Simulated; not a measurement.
# KSrBr3 (built on the sites of a database entry of CsPbBr3): phonon inputs changed

Aim: a phonon run on KSrBr3 (built on the sites of a database entry of CsPbBr3) at the usual settings, then tests of other inputs against it.

Program: an electronic-structure code. Level of theory: DFT PBEsol, scalar-relativistic, plane waves, PseudoDojo norm-conserving pseudopotentials. Results are calculated unless marked as measured.

Most raw output is cut from this account.

The structure was built from a prototype and need not be the compound's stable phase.

## 1. Starting point

It takes space group Pm-3m (No. 221, cubic). The conventional cell has a = 5.873 Å, b = 5.873 Å, c = 5.873 Å, α = 90.00°, β = 90.00°, γ = 90.00°. Nearest to K lie 12 Br at 4.15 Å. Nearest to Sr lie 6 Br at 2.94 Å. Nearest to Br lie 2 Sr at 2.94 Å and 4 K at 4.15 Å. Farther neighbours and most contacts between anions are not listed.

## 2. Linear response at the zone centre

The cell comes from relaxations at this level that are not shown. The zone centre comes first: it holds the modes that light can see, as far as symmetry allows. The response to a homogeneous field gives the Born charges and the dielectric tensor.

The input, input.yaml:

```yaml
crystal:
  lattice:
    - [5.8733190708, 0.0, 0.0]
    - [0.0, 5.8733190708, 0.0]
    - [0.0, 0.0, 5.8733190708]
  atoms:
    - { symbol: K, position: [0.0, 0.0, 0.0] }
    - { symbol: Sr, position: [0.5, 0.5, 0.5] }
    - { symbol: Br, position: [0.0, 0.5, 0.5] }
    - { symbol: Br, position: [0.5, 0.0, 0.5] }
    - { symbol: Br, position: [0.5, 0.5, 0.0] }
kpoints:
  mp_grid: { grid: [4, 4, 4] }
hamiltonian:
  xc: pbesol
  pseudopotentials: { kind: nc, accuracy: standard }
scf:
  occupations: { method: fixed }
output:
  eigenvalues: true
phonons:
  method: dfpt
  dielectric: true
  rigid_motions: translations
```

Launch:

```
$ dft run input.yaml --threads 8 --pin off --max-ram 14336MiB --backend cpu --events-out ev --progress --plain --runs-dir out
```

Run time: 1.7 min. Hardware: 8 threads of Arm Neoverse N1, shared host; peak memory 3 GiB; 13 min of CPU time.

Numbers from this step:

* gap on the k-mesh: 3.725 eV
* volume per atom: 40.52 Å³
* sum-rule residual before enforcement: 1.00e-4 eV/Å²
* miss of the charge sum rule: 0.01712 e
* estimated error of the dielectric tensor: 0.008245
* estimated error of the Born charges: 0.02059 e
* point group: m-3m
* highest optical mode at the zone centre (no LO-TO term): 180.3 cm⁻¹
* lowest optical zone-centre mode: -55.5 cm⁻¹
* mean high-frequency dielectric constant: 2.739
* largest Born charge (third of the trace): 2.410 e
* top of the zone-centre spectrum with the field: 208.9 cm⁻¹

Without the LO-TO term. Patterns of degenerate modes are one choice out of their space. Modes at Γ, with each element's share of the kinetic energy (negative means imaginary):

| mode | frequency (cm⁻¹) | symmetry | K % | Sr % | Br % |
| --- | --- | --- | --- | --- | --- |
| 1 | -55.5 | T1u | 78 | 0 | 22 |
| 2 | -55.5 | T1u | 78 | 0 | 22 |
| 3 | -55.5 | T1u | 78 | 0 | 22 |
| 4 | -20.9 | T2u | 0 | 0 | 100 |
| 5 | -20.9 | T2u | 0 | 0 | 100 |
| 6 | -20.9 | T2u | 0 | 0 | 100 |
| 7 | 0.0 | acoustic | 11 | 24 | 65 |
| 8 | 0.0 | acoustic | 11 | 24 | 65 |
| 9 | 0.0 | acoustic | 11 | 24 | 65 |
| 10 | 52.8 | T1u | 12 | 34 | 54 |
| 11 | 52.8 | T1u | 12 | 34 | 54 |
| 12 | 52.8 | T1u | 12 | 34 | 54 |
| 13 | 180.3 | T1u | 0 | 42 | 58 |
| 14 | 180.3 | T1u | 0 | 42 | 58 |
| 15 | 180.3 | T1u | 0 | 42 | 58 |

Displacements in mode 3 (-55.5 cm⁻¹), the largest set to 1:
```
K1   1.00  0.04 -0.02
Sr2  0.03  0.00  0.00
Br3  0.00 -0.01  0.01
Br4 -0.26  0.00  0.01
Br5 -0.26 -0.01  0.00
```

Displacements in mode 12 (52.8 cm⁻¹), the largest set to 1:
```
K1  -0.88 -0.02  0.02
Sr2  1.00  0.03 -0.02
Br3  0.80 -0.02  0.01
Br4 -0.73  0.02  0.01
Br5 -0.73 -0.02 -0.01
```

Before it was imposed, the acoustic sum rule was missed by 1.0e-4 eV/Å² and the charge sum rule by 0.017 e. Small misses are needed for a sound result but don't prove that mesh and cutoff are converged. The lowest optical mode is imaginary, 55.5i cm⁻¹, so the energy falls along it.

## 3. Phonons on a q mesh

Stability and thermal properties need the whole zone. Linear response on a 2×2×2 q mesh gives force constants as far as a supercell of that size would, and the tensors from the zone-centre run are typed in so that the long-range dipole term is interpolated apart.

input.yaml, the sections that differ from step 2:

```yaml
phonons:
  method: dfpt
  qmesh: [2, 2, 2]
  temperatures: { t_max: 1000, t_step: 50 }
  qpath:
    path:
      - [[0.0, 0.0, 0.0], [0.0, 0.5, 0.0], [0.5, 0.5, 0.0], [0.0, 0.0, 0.0], [0.5, 0.5, 0.5], [0.0, 0.5, 0.0]]
      - [[0.5, 0.5, 0.5], [0.5, 0.5, 0.0]]
    npoints: 10
  non_analytic_term:
    high_frequency_dielectric_tensor: [[2.7386, 0.0, 0.0], [0.0, 2.7386, 0.0], [0.0, 0.0, 2.7386]]
    born_effective_charges:
      - { species: K, tensor: [[1.314, 0.0, 0.0], [0.0, 1.314, 0.0], [0.0, 0.0, 1.314]] }
      - { species: Sr, tensor: [[2.4104, 0.0, 0.0], [0.0, 2.4104, 0.0], [0.0, 0.0, 2.4104]] }
      - { species: Br, tensor: [[-2.0009, 0.0, 0.0], [0.0, -0.8617, 0.0], [0.0, 0.0, -0.8617]] }
      - { species: Br, tensor: [[-0.8617, 0.0, 0.0], [0.0, -2.0009, 0.0], [0.0, 0.0, -0.8617]] }
      - { species: Br, tensor: [[-0.8617, 0.0, 0.0], [0.0, -0.8617, 0.0], [0.0, 0.0, -2.0009]] }
    source: "zone-centre run at this cell"
# crystal, kpoints, hamiltonian, scf, output: as in step 2
```

It took 4.4 min on 8 threads; peak memory 2.6 GiB.

Numbers from this step:

| Property | Result |
| --- | --- |
| sum-rule residual before enforcement | 1.92e-4 eV/Å² |
| lowest frequency on the path | -55.50 cm⁻¹ |
| highest frequency on the path or at a solved wavevector | 208.9 cm⁻¹ |
| lowest mode on the q mesh (acoustic modes at Γ apart) | -55.5 cm⁻¹ |

Frequencies (cm⁻¹) solved at each irreducible wavevector; negative means imaginary. Frequencies by wavevector, by row:

| q in reciprocal lattice units | star | mode 1 | mode 2 | mode 3 | mode 4 | mode 13 | mode 14 | mode 15 |
| --- | --- | --- | --- | --- | --- | --- | --- | --- |
| 0 0 0 | 1 | -55.5 | -55.5 | -55.5 | -20.9 | 180.3 | 180.3 | 180.3 |
| 0 0 -0.5 | 3 | -50.8 | -50.8 | -20.6 | -20.6 | 163.1 | 180.3 | 180.3 |
| 0 -0.5 -0.5 | 3 | -51.7 | -51.7 | -42.1 | -41.8 | 149.1 | 165.9 | 180.2 |
| -0.5 -0.5 -0.5 | 1 | -54.3 | -54.3 | -54.3 | -42.3 | 147.1 | 147.1 | 169.3 |

Symmetry leaves 4 wavevectors to solve. The lowest mode among them, the acoustic zeros apart, lies at Γ and is imaginary, 55.5i cm⁻¹, so the energy falls along it.

## 4. Test: finite displacements in a 3×3×3 supercell

The change under test: finite displacements in a 3×3×3 supercell. Against the base run the input also has no typed dielectric and Born tensors and a cap on SCF iterations.

input.yaml, the sections that differ from step 3:

```yaml
scf:
  occupations: { method: fixed }
  max_iter: 100
phonons:
  method: fd
  supercell: [3, 3, 3]
  temperatures: { t_max: 1000, t_step: 50 }
  qpath:
    path:
      - [[0.0, 0.0, 0.0], [0.0, 0.5, 0.0], [0.5, 0.5, 0.0], [0.0, 0.0, 0.0], [0.5, 0.5, 0.5], [0.0, 0.5, 0.0]]
      - [[0.5, 0.5, 0.5], [0.5, 0.5, 0.0]]
    npoints: 10
# crystal, kpoints, hamiltonian, output: as in step 3
```

The job ended after 0.03 s (8 threads; peak memory 0.032 GiB).

The input was rejected at the start.

The program's message: “Error: 3 input errors — fix all and re-run
  1. invalid value for `phonons.supercell`: axis 0: the count 3 must divide kpoints.mp_grid.grid dimension 4 — the displaced supercells solve the k-mesh fold …”

The fault put into the input: a supercell that doesn't divide the k mesh.

## 5. Test: response accuracy low

The change under test: response accuracy low. The key sets when the response loops end. Against the base run the input also has its own field response in place of the typed tensors.

Changes to input.yaml since step 4:

```diff
@@ -18,3 +18,2 @@
   occupations: { method: fixed }
-  max_iter: 100
 output:
@@ -22,4 +21,6 @@
 phonons:
-  method: fd
-  supercell: [3, 3, 3]
+  method: dfpt
+  dielectric: true
+  rigid_motions: translations
+  qmesh: [2, 2, 2]
   temperatures: { t_max: 1000, t_step: 50 }
@@ -30 +31,2 @@
     npoints: 10
+  response_accuracy: low
```

It took 5.1 min on 8 threads; peak memory 3 GiB.

Numbers from this step:

```yaml
sum_rule_residual_before_enforcement: 4.48e-4 eV/Å²
```

Frequencies (cm⁻¹) solved at each irreducible wavevector; negative means imaginary. Frequencies by wavevector, by row:

| q in reciprocal lattice units | star | mode 1 | mode 2 | mode 3 | mode 4 | mode 13 | mode 14 | mode 15 |
| --- | --- | --- | --- | --- | --- | --- | --- | --- |
| 0 0 0 | 1 | -55.5 | -55.5 | -55.5 | -20.9 | 180.3 | 180.3 | 180.3 |
| 0 0 -0.5 | 3 | -50.8 | -50.8 | -20.6 | -20.6 | 163.1 | 180.3 | 180.3 |
| 0 -0.5 -0.5 | 3 | -51.7 | -51.7 | -42.1 | -41.8 | 149.1 | 165.9 | 180.2 |
| -0.5 -0.5 -0.5 | 1 | -54.3 | -54.3 | -54.3 | -42.3 | 147.1 | 147.1 | 169.3 |

Without the LO-TO term. Patterns of degenerate modes are one choice out of their space. Modes at Γ, with each element's share of the kinetic energy (negative means imaginary):

(Unchanged from step 2.)

With response accuracy low the modes on the same q mesh, paired by rank, move by less than 0.1 cm⁻¹.

## 6. Summary of results

```json
{
  "highest optical mode at the zone centre (no LO-TO term), base": "180 cm⁻¹",
  "lowest optical zone-centre mode, base": "-55.5 cm⁻¹",
  "highest optical mode at the zone centre (no LO-TO term), response accuracy low": "180 cm⁻¹",
  "lowest optical zone-centre mode, response accuracy low": "-55.5 cm⁻¹"
}
```

With finite displacements in a 3×3×3 supercell the run was refused at the start: a supercell that doesn't divide the k mesh. With response accuracy low the modes on the same q mesh, paired by rank, move by less than 0.1 cm⁻¹. The base run itself has imaginary modes: it ran to its end, but the structure is not a minimum. The starting cell was built on a prototype and not taken from a measurement, so the phase need not exist. These are harmonic frequencies at zero temperature: anharmonic shifts, linewidths and thermal expansion are left out.

[Logs are printed without paths, hosts, clocks, repeated set-up lines and the standing remarks that a program may print on its own settings, such as how far it seeks lower states.]

[Hosts, paths, dates, database ids (printed as entryN), source tags and the programs' standing remarks are cut or masked in the printed files.]
